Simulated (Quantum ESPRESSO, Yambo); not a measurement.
# MoS2 (2H monolayer): G0W0 with Yambo, start to end, part 2 of 3

How does a plane-wave GW calculation on MoS2 (2H monolayer) run from the first input to the gap?

Quantum ESPRESSO 7.5 and Yambo 5.3.0; PBE and many-body steps on it, plane waves. Known limits of the many-body steps: not at the basis limit; no spin-orbit coupling.

So far. Step 2 (Ground state): The gap is indirect, with the least direct gap 0.018 eV higher. Step 3 (Bands along the symmetry lines): The gap is 1.657 eV, as in the run before at this level.

## Step 4: Empty states on the mesh, 9×9×1 mesh, 79 bands

Level of this step: DFT, PBE, plane waves, norm-conserving pseudopotentials (Quantum ESPRESSO).

The sums over transitions need many empty states on a uniform mesh; this step solves for them.

Input file pw.in:

```
&control
  calculation = 'nscf'
  prefix = 'x'
  outdir = 'o'
  pseudo_dir = 'pseudo'
/
&system
  ibrav = 0
  nat = 3
  ntyp = 2
  ecutwfc = 72.0
  nbnd = 79
  force_symmorphic = .true.
/
&electrons
  conv_thr = 1e-9
  electron_maxstep = 80
  diago_full_acc = .true.
  diago_thr_init = 5e-6
/
ATOMIC_SPECIES
  Mo 95.95 Mo.upf
  S 32.06 S.upf
CELL_PARAMETERS angstrom
  3.1851812601 -0.0000000000 0.0000000000
  -1.5925906300 2.7584478869 0.0000000000
  0.0000000000 0.0000000000 16.0000000000
ATOMIC_POSITIONS crystal
  Mo 0.3333333333 0.6666666667 0.5000000000
  S 0.6666666667 0.3333333333 0.5976880399
  S 0.6666666667 0.3333333333 0.4023119601
K_POINTS automatic
  9 9 1 0 0 0
```

The run is started by

```console
$ OMP_NUM_THREADS=1 mpirun -n 4 pw.x -nk 4 -in pw.in > pw.out
```

The program printed:

```text
[banner, memory and clock lines left out]
Program PWSCF v.7.5 starts

     Atomic positions and unit cell read from directory:
     o/x.save/

     Message from routine setup:
     using ibrav=0 with symmetry is DISCOURAGED, use correct ibrav instead

     G-vector sticks info

     bravais-lattice index     =            0
     lattice parameter (alat)  =       6.0191  a.u.
     unit-cell volume          =     948.6708 (a.u.)^3
     number of atoms/cell      =            3
     number of atomic types    =            2
     number of electrons       =        26.00
     number of Kohn-Sham states=           79
     kinetic-energy cutoff     =      72.0000  Ry
     charge density cutoff     =     288.0000  Ry
     Exchange-correlation= PBE
                           (   1   4   3   4   0   0   0)

     celldm(1)=   6.019120  celldm(2)=   0.000000  celldm(3)=   0.000000
     celldm(4)=   0.000000  celldm(5)=   0.000000  celldm(6)=   0.000000

     crystal axes: (cart. coord. in units of alat)
               a(1) = (   1.000000  -0.000000   0.000000 )
               a(2) = (  -0.500000   0.866025   0.000000 )
               a(3) = (   0.000000   0.000000   5.023262 )

     reciprocal axes: (cart. coord. in units 2 pi/alat)
               b(1) = (  1.000000  0.577350 -0.000000 )
               b(2) = (  0.000000  1.154701 -0.000000 )
               b(3) = ( -0.000000 -0.000000  0.199074 )
     Pseudo is Norm-conserving + core correction, Zval = 14.0
     Generated using ONCVPSP code by D. R. Hamann
     Using radial grid of 1640 points,  6 beta functions with:
     Pseudo is Norm-conserving + core correction, Zval =  6.0
     Generated using ONCVPSP code by D. R. Hamann
     Using radial grid of 1146 points,  6 beta functions with:
     Mo               14.00    95.95000     Mo( 1.00)
     S                 6.00    32.06000     S ( 1.00)

     12 Sym. Ops. (no inversion) found

   Cartesian axes

     site n.     atom                  positions (alat units)
         1        Mo     tau(   1) = (  -0.0000000   0.5773503   2.5116310  )
         2        S      tau(   2) = (   0.5000000   0.2886751   3.0023436  )
         3        S      tau(   3) = (   0.5000000   0.2886751   2.0209184  )

     number of k points=    12
                       cart. coord. in units 2pi/alat
        k(    1) = (   0.0000000   0.0000000   0.0000000), wk =   0.0246914
        k(    2) = (   0.0000000   0.1283001   0.0000000), wk =   0.1481481
        k(    3) = (   0.0000000   0.2566001   0.0000000), wk =   0.1481481
[...]
k(   11) = (   0.2222222   0.5132002   0.0000000), wk =   0.2962963
        k(   12) = (   0.3333333   0.5773503   0.0000000), wk =   0.0493827

     Dense  grid:    78259 G-vectors     FFT dimensions: (  36,  36, 180)

     The potential is recalculated from file :
     o/x.save/charge-density

     Starting wfcs are   18 randomized atomic wfcs +   61 random wfcs

     Band Structure Calculation

     End of band structure calculation

          k = 0.0000 0.0000 0.0000 (  9735 PWs)   bands (ev):

   -60.6250 -34.7610 -34.5547 -34.5547 -13.8097 -12.5096  -5.3277  -2.3418
    -2.3418  -1.4986  -1.2395  -1.2395   0.2653   3.0177   3.0177   3.2627
     3.2627   5.6114   6.0380   6.4923   7.3931   9.1858   9.2855  10.7983
[...]
30.4921  30.4921  31.1488  31.1488  31.6400  32.3715  32.4711

          k = 0.0000 0.1283 0.0000 (  9744 PWs)   bands (ev):

[...]
30.8955  30.9930  31.2440  31.6974  32.5471  32.5592  32.6227

          k = 0.0000 0.2566 0.0000 (  9774 PWs)   bands (ev):

[...]
26.6861  26.7720  27.5945  27.9935  28.3572  28.3680  28.4812  29.4342
    29.8909  30.1843  30.2934  30.6105  30.8878  31.3935  31.4450  31.5385
    31.7724  32.0025  32.2812  32.5514  32.7389  32.9175  33.3688

          k = 0.0000 0.3849 0.0000 (  9806 PWs)   bands (ev):

     [... further k-points ...]

     highest occupied, lowest unoccupied level (ev):     0.2653    1.9227

     XML data file, pseudopotentials, collected wavefunctions
```

It took 26 s on 4 MPI ranks of Arm Neoverse V1, shared host; peak memory 0.55 GiB.

Numbers from this step:

- gap: 1.657 eV
- k of the valence top: 0, 0, 0
- k of the conduction bottom: 0.3333, 0.3333, 0
- least direct gap: 1.676 eV
- k points computed: 12
- lowest point of the top converged band, above the valence top: 32.21 eV

On this mesh the gap is 1.657 eV.

## Step 5: Conversion and set-up

This step: Yambo 5.3.0; conversion and set-up on PBE, plane waves, norm-conserving pseudopotentials.

The states are converted to the many-body program's format and the q mesh is built.

The run is started by

```console
$ (cd o/x.save; p2y > p2y.log; mv SAVE ../..); yambo > setup.log
```

The program printed:

```text
 Yambo, version 5.3.0

 [02] CORE Variables Setup
 =========================

  [02.01] Unit cells
  ==================

  Cell kind             :  HCP
  Atoms in the cell     :  Mo  S
  number of Mo atoms    :  1
  number of S  atoms    :  2

  List of atomic masses
  Mass of Mo    :  95.95000
  Mass of S     :  32.06000

  List of atomic coordinates    : [cc]
  Mo1       : -0.23797E-09   3.4751       15.118      order 1
  S1       :   3.00956   1.73757  18.07147  order 2
  S2       :   3.00956   1.73757  12.16415  order 3

  Alat factors          :   6.01912   5.21271  30.23562 [a.u.]
  Direct lattice volume :  948.6708 [a.u.]
  Direct lattice vectors:  A[ 1 ]  A[ 2 ]  A[ 3 ]
   A[ 1 ]:  1.000000 -0.000000  0.000000  [iru]
   6.019120 -0.000000  0.000000  [cc]
   A[ 2 ]: -0.500000  1.000000  0.000000  [iru]
  -3.009560  5.212711  0.000000  [cc]
   A[ 3 ]:  0.000000  0.000000  1.000000  [iru]
    0.00000   0.00000  30.23562  [cc]

  Recip. lattice volume :  0.261471 [a.u.]
  Recip. lattice vectors:  B[ 1 ]  B[ 2 ]  B[ 3 ]
   B[ 1 ]:  1.000000  0.500000  0.000000  [iku]
   1.043871  0.602679 -0.000000  [cc]
   B[ 2 ]:  0.000000  1.000000  0.000000  [iku]
   0.000000  1.205358 -0.000000  [cc]
   B[ 3 ]:  0.000000  0.000000  1.000000  [iku]
  -0.000000 -0.000000  0.207807  [cc]

  [02.02] Symmetries
  ==================

  Inversion symmetry    : yes
  Spatial inversion     : no
  Inversion index       :  13
  K-space Time-reversal : yes
  Magnetic symmetries   : no
  Time-reversal derived K-space symmetries:  13  24
  Group table correct   : yes
  Symmetries units      :  [cc]

   [S  1]:   1.0000       0.0000       0.0000      0.11044E-15   1.0000       0.0000       0.0000       0.0000       1.0000
   [S  2]:  -1.0000       0.0000       0.0000      0.36252E-10   1.0000       0.0000       0.0000       0.0000      -1.0000
   [S  3]: -0.500000  0.866025  0.000000 -0.866025 -0.500000  0.000000  0.000000  0.000000  1.000000
[...]
[S  9]: -0.500000 -0.866025  0.000000  0.866025 -0.500000  0.000000  0.000000  0.000000 -1.000000
   [S 10]: -0.500000  0.866025  0.000000 -0.866025 -0.500000  0.000000  0.000000  0.000000 -1.000000
     [... 12 further rows ...]
   [S*23]: -0.500000 -0.866025 -0.000000 -0.866025  0.500000 -0.000000 -0.000000 -0.000000 -1.000000
   [S*24]: -0.500000  0.866025 -0.000000  0.866025  0.500000 -0.000000 -0.000000 -0.000000 -1.000000

  [02.03] Reciprocal space
  ========================

  nG shells         :   3782
  nG charge         :   78259
  nG WFs            :  12091
  nC WFs            :   9816
  G-vecs. in first 80 shells:  [ Number ]
    1   3   5   7   9  11  17  29  31
    43   55   57   69   81   83   95   97  109
   121  123  129  141  153  165  177  189  191
[...]
767   779   791   803   815   839   851   863
  ...
  Shell energy in first 80 shells:  [ mHa ]
[...]
WF components:   9744
  K [ 3]         [rlu]:  0.000000  0.222222  0.000000
         WF components:   9774
[...]
K [ 8]         [rlu]:  0.111111  0.333333  0.000000
[...]
K [ 9]         [rlu]:  0.111111  0.444444  0.000000
[...]
K [10]         [rlu]:  0.222222  0.222222  0.000000
[...]
K [11]         [rlu]:  0.222222  0.333333  0.000000
         WF components:   9789
  K [12]         [rlu]:  0.333333  0.333333  0.000000
         WF components:   9804

  [02.05] Energies & Occupations
  ==============================

  [X] === General ===
  [X] Electronic Temperature                        :  0.000000  0.000000 [eV K]
  [X] Bosonic    Temperature                        :  0.000000  0.000000 [eV K]
  [X] Finite Temperature mode                       : no
  [X] El. density                                   :  0.18495E+24 [cm-3]
  [X] Fermi Level                                   :  0.265295 [eV]

  [X] === Gaps and Widths ===
  [X] Conduction Band Min                           :  1.657368 [eV]
  [X] Valence Band Max                              :  0.000000 [eV]
  [X] Filled Bands                                  :  13
  [X] Empty Bands                                   :   14   79
  [X] Direct Gap                                    :  1.675666 [eV]
  [X] Direct Gap localized at k                     :  12
  [X] Indirect Gap                                  :  1.657368 [eV]
  [X] Indirect Gap between kpts                     :   1  12
  [X] Last valence band width                       :  0.962486 [eV]
  [X] 1st conduction band width                     :  1.095029 [eV]

  E @ K [ 1]:  [eV]
  -60.89027 -35.02627 -34.81998 -34.81998 -14.07503 -12.77494  -5.59296  -2.60709
[...]
occ @ K [ 1]
[...]
E @ K [ 2]:  [eV]
[...]
occ @ K [ 2]
[...]
E @ K [ 3]:  [eV]
[...]
occ @ K [ 3]
[...]
E @ K [ 8]:  [eV]
[...]
occ @ K [ 8]
[...]
E @ K [ 9]:  [eV]
[...]
occ @ K [ 9]
[...]
E @ K [10]:  [eV]
[...]
occ @ K [10]
[...]
E @ K [11]:  [eV]
[...]
occ @ K [11]
[...]
E @ K [12]:  [eV]
[...]
occ @ K [12]
[...]
0.000000  0.000000  0.000000  0.000000  0.000000  0.000000  0.000000  0.000000
   0.000000  0.000000  0.000000  0.000000  0.000000  0.000000  0.000000  0.000000

 [03] Transferred momenta grid and indexing
 ==========================================

 IBZ Q-points                                      :  12
 BZ  Q-points                                      :   81

 K/Q-points units:
 rlu = crystal or reduced units; cc = cartesian coordinates; iku = interal k-units

 Q [ 1]         [rlu]:  0.000000  0.000000  0.000000
 Q [ 2]         [rlu]:  0.14170E-16  0.11111       0.0000
 Q [ 3]         [rlu]:  0.28340E-16  0.22222       0.0000
[...]
Q [ 8]         [rlu]:  0.111111  0.333333  0.000000
 Q [ 9]         [rlu]:  0.111111  0.444444  0.000000
 Q [10]         [rlu]:  0.222222  0.222222  0.000000
 Q [11]         [rlu]:  0.222222  0.333333  0.000000
 Q [12]         [rlu]:  0.333333  0.333333  0.000000

  [03.01] X indexes
  =================

   [03.01.01] Sigma indexes
   ========================

 [06] Game Over & Game summary
```

[end of part 2 of 3]

[Paths, hosts, dates, memory and timing lines, banners, echoed tables and standing remarks are left out of the program output.]

[Logs are printed without paths, hosts, clocks, repeated set-up lines and the standing remarks that a program may print on its own settings, such as how far it seeks lower states.]

[Runs of the session that timed out or met a known fault of the program may be left out.]

[Hosts, paths, dates, database ids (printed as entryN), source tags and the programs' standing remarks are cut or masked in the printed files.]
